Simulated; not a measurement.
# Stack of Hf2NOS MXene under blue phosphorene, shifted by a third of the diagonal in a perpendicular field, part 3 of 3

Aim: how the stack of Hf2NOS MXene under blue phosphorene, shifted by a third of the diagonal screens a field along its normal, and what the field does to its bands. A positive field points along +c.

Plane-wave DFT, PBE-D3(BJ), built-in PAW.

So far. Step 8 (Single point, field 0.3 V/Å): The dipole is 0.203 e·Å, 0.160 e·Å from its value without field. Step 9 (Response, atoms held): The induced dipole is that of a conductor 10.36 Å thick.

## Step 10: Field on, atoms free, field 0.1 V/Å

This step: plane-wave DFT, PBE-D3(BJ), built-in PAW.

Now the atoms may follow the field. A weak field makes forces of meV/Å to tens of meV/Å, so the force tolerance is set well below the usual one.

File input.yaml:

```yaml
crystal:
  lattice:
    - [3.2821930751, 0.0, 0.0]
    - [-1.6410965376, 2.8424625832, 0.0]
    - [0.0, 0.0, 27.3236682347]
  atoms:
    - { symbol: S, position: [0.3333333333, 0.6666666667, 0.3293847635] }
    - { symbol: Hf, position: [0.6666666667, 0.3333333333, 0.3876694479] }
    - { symbol: "N", position: [0.0, 0.0, 0.4370525166] }
    - { symbol: Hf, position: [0.3333333333, 0.6666666667, 0.4838985652] }
    - { symbol: O, position: [0.6666666667, 0.3333333333, 0.5186414635] }
    - { symbol: P, position: [0.0, 0.0, 0.6253585436] }
    - { symbol: P, position: [0.6666666667, 0.3333333333, 0.6706152365] }
kpoints:
  mp_grid: { grid: [12, 12, 1] }
hamiltonian:
  xc: pbe
  dispersion: d3bj
scf:
  occupations: { method: fermi_dirac, width: 0.02585 }
  convergence: { dr2_threshold: 1.0e-10 }
efield:
  axis: 3
  dipole_correction: true
  ramp_position: 0.97
  ramp_width: 0.06
  amplitude: 0.1
relax:
  f_tol: 0.001
  max_steps: 60
output:
  write_potential: true
  write_density: true
  volumetric_format: npy
```

On the command line:

```console
$ dft run input.yaml --threads 4 --pin off --max-ram 6144MiB --backend cpu --events-out ev --progress --plain --runs-dir out
```

Numbers of over 12 decimals in the logs are rounded to 6 here.

What it wrote:

```text
[...]
Crystal: 7 atoms, lattice volume = 254.916 Å³
Basis set: ecut = 420 eV, 5083 PW (Γ), exchange–correlation on 48×48×384 points (8 copies of the dense FFT grid, shifted against one another)
Bands: 48, of which v1, the nominal top of the filled ones, is band 40 counted from 1 (39 counted from 0)
Symmetry: 6 space group operations
[...]
k-points: 19 of 144 (time reversal used)
[...]
SCF iter   1: F=—  HF=-34821.407101 eV  |F-HF|=—  |Δ(HF+E_count)|=         —  Δρ=7.28e-2  dr2=1.67e1  ethr=3.10e-3  p=0.060 e·Å  D=4.26e-2 V/Å  ΔV_dip=-1.16 eV  dr2_dipole=1.15e-1  V_vac-E_F(+/−)=7.40/6.07 eV  ⟨swp⟩=8.4  Hψ=4236  notcnv=0  defer=1
[...]
SCF iter  17: F=-34816.955262 eV  HF=-34816.955262 eV  |F-HF|=8.00e-11  |Δ(HF+E_count)|=  2.76e-10  Δρ=7.84e-8  dr2=3.35e-11  ethr=1.00e-12  p=0.096 e·Å  D=6.81e-2 V/Å  ΔV_dip=-1.86 eV  dr2_dipole=2.34e-13  V_vac-E_F(+/−)=5.31/4.68 eV  ⟨swp⟩=7.3  Hψ=6201  notcnv=0
SCF 1 converged in 17 iterations: F = -34816.955262 eV  dr2 = 3.35e-11
[...]
relax step   1: F+E_penalty+E_count = -34816.95526185 eV  Δ(F+E_penalty+E_count) = +0.000e0 eV  max|allowed force component| = 3.705e-2 eV/Å  Δτ_max = 0.0000 Å  (17 SCF iters, accepted)
[...]
SCF iter  11: F=-34816.955285 eV  HF=-34816.955285 eV  |F-HF|=1.16e-10  |Δ(HF+E_count)|=   2.82e-9  Δρ=1.10e-7  dr2=2.93e-11  ethr=1.00e-12  p=0.098 e·Å  D=6.93e-2 V/Å  ΔV_dip=-1.89 eV  dr2_dipole=3.91e-12  V_vac-E_F(+/−)=5.28/4.68 eV  ⟨swp⟩=8.9  Hψ=6093  notcnv=0
SCF 2 converged in 11 iterations: F = -34816.955285 eV  dr2 = 2.93e-11
relax step   2: F+E_penalty+E_count = -34816.95528528 eV  Δ(F+E_penalty+E_count) = -2.342e-5 eV  max|allowed force component| = 1.392e-2 eV/Å  Δτ_max = 0.0093 Å  (11 SCF iters, accepted)
SCF iter   1: F=—  HF=-34816.955306 eV  |F-HF|=—  |Δ(HF+E_count)|=         —  Δρ=3.25e-4  dr2=2.22e-4  ethr=4.45e-6  p=0.098 e·Å  D=6.93e-2 V/Å  ΔV_dip=-1.89 eV  dr2_dipole=9.66e-6  V_vac-E_F(+/−)=5.28/4.68 eV  ⟨swp⟩=3.1  Hψ=2180  notcnv=0  defer=39
[...]
SCF iter  11: F=-34816.955311 eV  HF=-34816.955311 eV  |F-HF|=5.82e-11  |Δ(HF+E_count)|=  5.31e-10  Δρ=5.89e-8  dr2=1.51e-11  ethr=1.00e-12  p=0.097 e·Å  D=6.89e-2 V/Å  ΔV_dip=-1.88 eV  dr2_dipole=1.40e-12  V_vac-E_F(+/−)=5.29/4.68 eV  ⟨swp⟩=8.2  Hψ=5724  notcnv=0
SCF 3 converged in 11 iterations: F = -34816.955311 eV  dr2 = 1.51e-11
relax step   3: F+E_penalty+E_count = -34816.95531089 eV  Δ(F+E_penalty+E_count) = -2.561e-5 eV  max|allowed force component| = 3.090e-3 eV/Å  Δτ_max = 0.0076 Å  (11 SCF iters, accepted)
[...]
relax step   4: F+E_penalty+E_count = -34816.95531149 eV  Δ(F+E_penalty+E_count) = -6.042e-7 eV  max|allowed force component| = 2.167e-3 eV/Å  Δτ_max = 0.0007 Å  (8 SCF iters, accepted)
SCF iter   1: F=—  HF=-34816.955278 eV  |F-HF|=—  |Δ(HF+E_count)|=         —  Δρ=4.56e-6  dr2=9.79e-8  ethr=3.75e-10  p=0.097 e·Å  D=6.89e-2 V/Å  ΔV_dip=-1.88 eV  dr2_dipole=2.50e-8  V_vac-E_F(+/−)=5.29/4.68 eV  ⟨swp⟩=4.1  Hψ=3431  notcnv=0  defer=39
[...]
SCF iter   7: F=-34816.955312 eV  HF=-34816.955312 eV  |F-HF|=1.46e-10  |Δ(HF+E_count)|=  4.87e-10  Δρ=6.66e-8  dr2=2.63e-11  ethr=1.00e-12  p=0.097 e·Å  D=6.89e-2 V/Å  ΔV_dip=-1.88 eV  dr2_dipole=3.04e-12  V_vac-E_F(+/−)=5.29/4.68 eV  ⟨swp⟩=8.0  Hψ=5629  notcnv=0
SCF 5 converged in 7 iterations: F = -34816.955312 eV  dr2 = 2.63e-11
relax step   5: F+E_penalty+E_count = -34816.95531160 eV  Δ(F+E_penalty+E_count) = -1.065e-7 eV  max|allowed force component| = 3.033e-4 eV/Å  Δτ_max = 0.0001 Å  (7 SCF iters, accepted)
[...]
the band table was solved once a step of the walk had ended and its energy, with any forces and stress, was formed, with the checks that follow a solve (4790 applications of the Hamiltonian). They found nothing against the state; the energy, forces and stress were not computed again (output.eigenvalues in the input reference)
[...]
SCF converged after 7 iterations
Free energy (F): -34816.955312 eV
[...]
Internal energy: -34816.948923 eV  (E = F + TS)
E sigma→0 (E₀):  -34816.952117 eV
Entropy (-TS):   -0.006389 eV (-0.913 meV/atom)
Fermi energy:    2.961767 eV
Dipole field:    D = 0.068911 V/Å  (p = 0.097079 e·Å, saw-weighted, corrected)
Work function:   not extracted (applied field tilts the vacuum); planar V_es + V_field profile in the machine report
[...]
--- Forces (eV/Å), atoms counted from 1 ---
  atom   1  S      0.00000000     0.00000000     0.00020299
  atom   2  Hf    -0.00000000    -0.00000000    -0.00013883
  atom   3  N     -0.00000000    -0.00000000    -0.00030308
  atom   4  Hf    -0.00000000    -0.00000000     0.00028409
  atom   5  O      0.00000000    -0.00000000    -0.00004953
  atom   6  P      0.00000000     0.00000000     0.00000990
  atom   7  P     -0.00000000    -0.00000000    -0.00000409
  max |Σ_I F_I| component: 1.44e-6 eV/Å
--- Band table (eV; the first three rows and the last of 19) ---
  k-point 0: bands = [... 36 lower, 1.2800, 1.8616, 1.8616, 3.6053, 3.6599, 3.6599, 4.8195, 5.1921, ... 4 higher]
  k-point 1: bands = [... 36 lower, 1.2201, 1.5148, 1.6995, 3.3860, 3.9296, 3.9521, 4.9310, 5.0301, ... 4 higher]
  k-point 2: bands = [... 36 lower, 0.8707, 1.4118, 1.4426, 2.9350, 4.3235, 4.3839, 4.4503, 5.1428, ... 4 higher]
  k-point 18: bands = [... 36 lower, -0.2880, -0.2214, -0.1052, 3.5094, 4.2660, 4.4624, 5.1382, 6.1016, ... 4 higher]
--- Relaxed structure (5 steps of the walk, 5 accepted, 0 SCFs on fresh bases) ---
  F+E_penalty+E_count = -34816.95531160 eV   max|allowed force component| = 3.033e-4 eV/Å
  atoms:
    - { symbol: S, position: [0.333333, 0.666667, 0.329341] }
    - { symbol: Hf, position: [0.666667, 0.333333, 0.387655] }
    - { symbol: N, position: [1.472744828539889e-17, 7.402923597790743e-17, 0.437029] }
    - { symbol: Hf, position: [0.333333, 0.666667, 0.483898] }
    - { symbol: O, position: [0.666667, 0.333333, 0.518553] }
    - { symbol: P, position: [1.4727448285398553e-17, 7.396328769632148e-17, 0.625442] }
    - { symbol: P, position: [0.666667, 0.333333, 0.670702] }
```

Wall time 34 s (4 threads of Arm Neoverse V1, shared host); peak memory 0.7 GiB.

No atom moved by 0.005 Å in the relaxation.

Numbers from this step:

```yaml
energy_at_zero_smearing: -34816.9521 eV
dipole_along_the_normal: 0.09708 e·Å
```

The relaxation took 5 steps and lowered the energy by 5.0e-5 eV; the largest force on the free atoms ends at 3.0e-4 eV/Å.

The dipole is 0.0971 e·Å, 0.0543 e·Å from its value without field.

## Step 11: Field on, atoms free, field -0.1 V/Å

The opposite sign, again from the field-free geometry; the difference of the two cancels what relaxes without a field.

Edit input.yaml of step 10 so:

```diff
@@ -26,3 +26,3 @@
   ramp_width: 0.06
-  amplitude: 0.1
+  amplitude: -0.1
 relax:
```

What it wrote:

```text
[...]
Crystal: 7 atoms, lattice volume = 254.916 Å³
Basis set: ecut = 420 eV, 5083 PW (Γ), exchange–correlation on 48×48×384 points (8 copies of the dense FFT grid, shifted against one another)
Bands: 48, of which v1, the nominal top of the filled ones, is band 40 counted from 1 (39 counted from 0)
Symmetry: 6 space group operations
[...]
atoms:
    - { symbol: S, position: [0.333333, 0.666667, 0.329420] }
    - { symbol: Hf, position: [0.666667, 0.333333, 0.387685] }
    - { symbol: N, position: [1.4727448285398636e-17, 7.398090826479392e-17, 0.437108] }
    - { symbol: Hf, position: [0.333333, 0.666667, 0.483894] }
    - { symbol: O, position: [0.666667, 0.333333, 0.518752] }
    - { symbol: P, position: [1.472744828539915e-17, 7.407986137090584e-17, 0.625253] }
    - { symbol: P, position: [0.666667, 0.333333, 0.670509] }
[key lines of the parts left out:]
SCF converged after 8 iterations
Free energy (F): -34816.946845 eV
Fermi energy:    3.017851 eV
Dipole field:    D = -0.008849 V/Å  (p = -0.012467 e·Å, saw-weighted, corrected)
```

It took 33 s on 4 threads; peak memory 0.69 GiB.

Hardly anything moved in the relaxation; the energy changed by under 0.2 meV an atom.

This step gave:

```
energy at zero smearing : -34816.9437 eV
dipole along the normal : -0.01247 e·Å
```

The relaxation took 5 steps and lowered the energy by 8.5e-5 eV; the largest force on the free atoms ends at 5.1e-4 eV/Å.

The dipole is -0.0125 e·Å, -0.0552 e·Å from its value without field.

## Step 12: Response, atoms relaxed

This step: plane-wave DFT, PBE-D3(BJ), built-in PAW; response to a field along the normal, atoms relaxed.

The same analysis on the two relaxed runs holds the ionic part too; their mesh is coarser, so small differences from the held value can come from that.

This step gave:

```yaml
equivalent_conductor_thickness_p_eps_0ae: 10.62 Å
distance_between_the_outer_atoms: 9.320 Å
```

Table of dipole of the cell by applied field:

```csv
applied field (V/Å),dipole of the cell (e·Å)
-0.1000,-0.0125
0.1000,0.0971
```

Local field over the applied field, running mean. From the potentials at -0.1 and 0.1 V/Å; running mean over 2.5 Å. The local field over applied field by z:

```csv
z (Å),local field over applied field
4.5,0.999
5.0,0.998
5.5,0.992
6.0,0.975
6.5,0.923
7.0,0.781
7.5,0.656
8.0,0.522
8.5,0.351
9.0,0.168
9.5,0.139
10.0,0.0700
10.5,-0.0103
11.0,0.0596
11.5,0.0594
12.0,0.00749
12.5,-0.109
13.0,0.0791
13.5,0.118
14.0,0.133
14.5,0.270
15.0,0.554
15.5,0.470
16.0,0.149
16.5,0.220
17.0,0.0826
17.5,-0.283
18.0,-0.215
18.5,0.163
19.0,0.278
19.5,0.480
20.0,0.865
20.5,0.914
21.0,0.939
21.5,0.971
22.0,0.988
22.5,0.996
23.0,0.998
```

The induced electron density oscillates, so the rows of the table below give means over windows of 0.5 Å about each position, cut where the curve ends. Its maxima inside the range that stand out by 2 % of the span (Å: e/Å³ per V/Å): 8.25: 0.00878, 10.25: 0.0175, 11.53: 0.00605, 13.80: 0.0335, 15.65: -0.00185, 16.79: -0.00131, 18.07: 0.00684, 19.07: 0.00616. Its minima: 9.53: -0.00233, 10.96: -0.0181, 12.38: -0.00967, 14.52: -0.0353, 16.37: -0.00637, 17.36: -0.00707, 18.64: 0.00137.

Electrons, planar mean, per unit field. The induced electron density by z; means over each step:

```csv
z (Å),induced electron density (e/Å³ per V/Å)
4.5,2.5e-6
5.0,8.9e-6
5.5,3.2e-5
6.0,1.1e-4
6.5,3.5e-4
7.0,0.00107
7.5,0.00312
8.0,0.00699
8.5,0.00621
9.0,0.00157
9.5,-0.00119
10.0,0.00826
10.5,0.00528
11.0,-0.0134
11.5,0.00312
12.0,-0.00202
12.5,-0.00834
13.0,-0.00112
13.5,0.0191
14.0,0.0169
14.5,-0.0274
15.0,-0.0123
15.5,-0.00264
16.0,-0.00386
16.5,-0.00446
17.0,-0.00362
17.5,-0.00438
18.0,0.00511
18.5,0.00290
19.0,0.00487
19.5,0.00192
20.0,-7.4e-4
20.5,-7.3e-4
21.0,-3.7e-4
21.5,-1.6e-4
22.0,-6.0e-5
22.5,-2.2e-5
23.0,-7.7e-6
```

The induced dipole is that of a conductor 10.62 Å thick.

## Step 13: A changed input

This step: plane-wave DFT, PBE-D3(BJ), built-in PAW.

An input spoilt on purpose, to show how the run answers: it repeats the earlier run at 0.05 V/Å with efield.amplitude from 0.05 to 5.0, and scf.max_iter set to 75.

Edit input.yaml of step 11 so:

```diff
@@ -14,3 +14,6 @@
 kpoints:
-  mp_grid: { grid: [12, 12, 1] }
+  mp_grid: { grid: [18, 18, 1] }
+  band_path:
+    path: [[0, 0, 0], [0.5, 0, 0], [0.33333333, 0.33333333, 0], [0, 0, 0]]
+    npoints: 16
 hamiltonian:
@@ -21,2 +24,3 @@
   convergence: { dr2_threshold: 1.0e-10 }
+  max_iter: 75
 efield:
@@ -26,6 +30,3 @@
   ramp_width: 0.06
-  amplitude: -0.1
-relax:
-  f_tol: 0.001
-  max_steps: 60
+  amplitude: 5.0
 output:
```

What it wrote:

```text
[...]
Crystal: 7 atoms, lattice volume = 254.916 Å³
Basis set: ecut = 420 eV, 5083 PW (Γ)
Bands: 48, of which v1, the nominal top of the filled ones, is band 40 counted from 1 (39 counted from 0)
Symmetry: 6 space group operations
[...]
k-points: 37 of 324 (time reversal used)
[...]
SCF iter   1: F=—  HF=-34830.152288 eV  |F-HF|=—  |Δ(HF+E_count)|=         —  Δρ=7.47e-2  dr2=4.55e1  ethr=3.10e-3  p=3.189 e·Å  D=2.26e0 V/Å  ΔV_dip=-61.86 eV  dr2_dipole=4.37e0  V_vac-E_F(+/−)=40.05/2.68 eV  ⟨swp⟩=12.5  Hψ=12028  notcnv=0
[...]
SCF iter  19: F=-34824.310036 eV  HF=-34824.310036 eV  |F-HF|=2.55e-10  |Δ(HF+E_count)|=  4.37e-11  Δρ=5.79e-8  dr2=2.67e-11  ethr=1.00e-12  p=3.007 e·Å  D=2.13e0 V/Å  ΔV_dip=-58.32 eV  dr2_dipole=4.20e-12  V_vac-E_F(+/−)=38.26/-1.79 eV  ⟨swp⟩=22.9  Hψ=10574  notcnv=0
WARN: efield: at this solve's end the planar-averaged density reaches 4.29e-3 e/Å³ inside the ramp window [0.9334, 0.2288] (bound 1e-5 e/Å³); the window's nearer edge stands 2.75 Å from this solve's nearest atom along the axis. Its free energy, forces, stress, dipole, levels and responses can be off, and this figure does not tell by how much. The cell may have no vacuum along `efield.axis`. A short vacuum, a low `basis.ecutwfc` or `basis.ecutrho_ratio` and negative occupations (`scf.occupations.method`) can put density there. See the manual's quickstart, § The vacuum guard
SCF 1 converged in 19 iterations: F = -34824.310036 eV  dr2 = 2.67e-11
[...]
SCF converged after 19 iterations
Free energy (F): -34824.310036 eV
[...]
Internal energy: -34824.298247 eV  (E = F + TS)
E sigma→0 (E₀):  -34824.304142 eV
Entropy (-TS):   -0.011788 eV (-1.684 meV/atom)
Fermi energy:    1.903629 eV
Dipole field:    D = 2.134478 V/Å  (p = 3.006962 e·Å, saw-weighted, corrected)
Work function:   not extracted (applied field tilts the vacuum); planar V_es + V_field profile in the machine report
[...]
Vacuum region:   at the solve's end the planar-averaged density reaches 4.29e-3 e/Å³ inside the ramp window [0.9334, 0.2288] (bound 1e-5 e/Å³)
[...]
--- Band table (eV; the first three rows and the last of 37) ---
  k-point 0: bands = [... 36 lower, 1.4409, 1.4409, 1.6610, 1.9210, 2.6745, 2.6745, 2.9053, 4.1369, ... 4 higher]
  k-point 1: bands = [... 36 lower, 1.0099, 1.3260, 1.6967, 1.9383, 2.6693, 2.8003, 2.9792, 4.1738, ... 4 higher]
  k-point 2: bands = [... 36 lower, 0.3418, 1.0348, 1.7812, 1.9082, 2.5797, 3.0997, 3.2349, 4.2663, ... 4 higher]
  k-point 36: bands = [... 36 lower, -1.6569, -0.1728, 0.2364, 3.1124, 3.4565, 3.9361, 4.1589, 5.0962, ... 4 higher]
```

Run time: 37 s. Hardware: 4 threads; peak memory 0.87 GiB.

```csv
quantity,this run,earlier run,difference
dipole along the normal (e·Å),3.007,0.06944,2.9
```

The applied field differs between the two, so the dipoles differ in any case.

In so strong a field the program warns of density in the ramp of the sawtooth; these numbers are not the system's.

## Step 14: The same run with other settings: efield.amplitude = 0.02

Another changed input: it repeats the earlier run at 0.05 V/Å with efield.amplitude from 0.05 to 0.02.

Edit input.yaml of step 13 so:

```diff
@@ -24,3 +24,2 @@
   convergence: { dr2_threshold: 1.0e-10 }
-  max_iter: 75
 efield:
@@ -30,3 +29,3 @@
   ramp_width: 0.06
-  amplitude: 5.0
+  amplitude: 0.02
 output:
```

What it wrote:

```text
[...]
Crystal: 7 atoms, lattice volume = 254.916 Å³
Basis set: ecut = 420 eV, 5083 PW (Γ)
Bands: 48, of which v1, the nominal top of the filled ones, is band 40 counted from 1 (39 counted from 0)
Symmetry: 6 space group operations
[...]
k-points: 37 of 324 (time reversal used)
[...]
SCF iter   1: F=—  HF=-34821.406584 eV  |F-HF|=—  |Δ(HF+E_count)|=         —  Δρ=7.28e-2  dr2=1.67e1  ethr=3.10e-3  p=0.012 e·Å  D=8.52e-3 V/Å  ΔV_dip=-0.23 eV  dr2_dipole=1.20e-1  V_vac-E_F(+/−)=6.90/6.63 eV  ⟨swp⟩=8.4  Hψ=8199  notcnv=0  defer=1
[...]
SCF iter  16: F=-34816.955842 eV  HF=-34816.955842 eV  |F-HF|=2.18e-10  |Δ(HF+E_count)|=   1.45e-9  Δρ=2.06e-7  dr2=6.21e-11  ethr=1.00e-12  p=0.053 e·Å  D=3.79e-2 V/Å  ΔV_dip=-1.04 eV  dr2_dipole=1.26e-12  V_vac-E_F(+/−)=4.74/5.28 eV  ⟨swp⟩=14.6  Hψ=8452  notcnv=0
SCF 1 converged in 16 iterations: F = -34816.955842 eV  dr2 = 6.21e-11
[...]
SCF converged after 16 iterations
Free energy (F): -34816.955842 eV
[...]
Internal energy: -34816.950372 eV  (E = F + TS)
E sigma→0 (E₀):  -34816.953107 eV
Entropy (-TS):   -0.005469 eV (-0.781 meV/atom)
Fermi energy:    2.959623 eV
Dipole field:    D = 0.037919 V/Å  (p = 0.053418 e·Å, saw-weighted, corrected)
Work function:   not extracted (applied field tilts the vacuum); planar V_es + V_field profile in the machine report
[...]
--- Band table (eV; the first three rows and the last of 37) ---
  k-point 0: bands = [... 36 lower, 1.2305, 1.8881, 1.8881, 3.6328, 3.6816, 3.6816, 4.8464, 5.1444, ... 4 higher]
  k-point 1: bands = [... 36 lower, 1.2172, 1.6912, 1.8077, 3.5225, 3.8117, 3.8403, 4.9124, 5.1120, ... 4 higher]
  k-point 2: bands = [... 36 lower, 1.1268, 1.4122, 1.6374, 3.2718, 4.1156, 4.1200, 4.7399, 5.0807, ... 4 higher]
  k-point 36: bands = [... 36 lower, -0.3323, -0.2715, -0.0686, 3.4672, 4.2812, 4.4875, 5.1558, 6.1264, ... 4 higher]
```

It took 29 s on 4 threads; peak memory 0.88 GiB; 1.9 min of CPU time.

Numbers from this step:

| Quantity | Value |
| --- | --- |
| energy at zero smearing | -34816.9531 eV |
| dipole along the normal | 0.05342 e·Å |

The electronic bands at the labelled points (eV, zero at the Fermi level):

```csv
point,band 36,band 37,band 38,band 39,band 40,band 41,band 42,band 43
Γ,-1.73,-1.73,-1.07,-1.07,0.67,0.72,0.72,1.89
halfway,-3.06,-2.56,-1.67,-1.55,-0.44,0.67,1.77,2.08
M,-3.87,-2.92,-2.80,-1.86,-1.07,0.39,1.76,2.02
halfway,-3.94,-3.28,-2.85,-2.61,-0.02,1.36,2.27,2.29
K,-3.54,-3.29,-3.23,-3.03,0.51,1.32,1.53,2.20
halfway,-3.80,-2.85,-2.13,-1.53,0.47,0.67,1.94,2.55
Γ,-1.73,-1.73,-1.07,-1.07,0.67,0.72,0.72,1.89
```

```csv
quantity,this run,earlier run,difference
dipole along the normal (e·Å),0.05342,0.06944,-0.016
```

The applied field differs, and the slope found earlier predicts a dipole of 0.0534 e·Å; this run gives 0.0534 e·Å, in line with it.

## Step 15: What came out

| Property | Result |
| --- | --- |
| gap without field | none |
| work function, upper face | 4.59 eV |
| step between the vacuum levels | -0.829 eV |
| equivalent conductor thickness, atoms held | 10.4 Å |
| equivalent conductor thickness, atoms relaxed | 10.6 Å |

The induced dipole equals that of a perfect conductor 10.36 Å thick, while the outer atoms lie 9.32 Å apart. The two faces differ: the vacuum level above lies 0.83 eV lower than the one below. Letting the atoms follow the field adds 0.26 Å to the equivalent conductor thickness: the ionic part of the response. There is no gap over 0.03 eV, with or without the field. The first relaxation ran with spin and lost its moment, and the later runs have none; other magnetic states were not tried. Spin-orbit coupling is left out, which matters for the bands of elements this heavy. The MXene's terminations sit over the metal atoms of its far layer; the site over carbon or nitrogen, which some compounds prefer, was not run.

[Logs are printed without paths, hosts, clocks, repeated set-up lines and the standing remarks that a program may print on its own settings, such as how far it seeks lower states.]

[Hosts, paths, dates, database ids (printed as entryN), source tags and the programs' standing remarks are cut or masked in the printed files.]

[Maps of the electrostatic potential energy from the program leave out the sawtooth potential of an applied field or a dipole correction, so their vacuum need not be flat; planar profiles and work functions include it.]
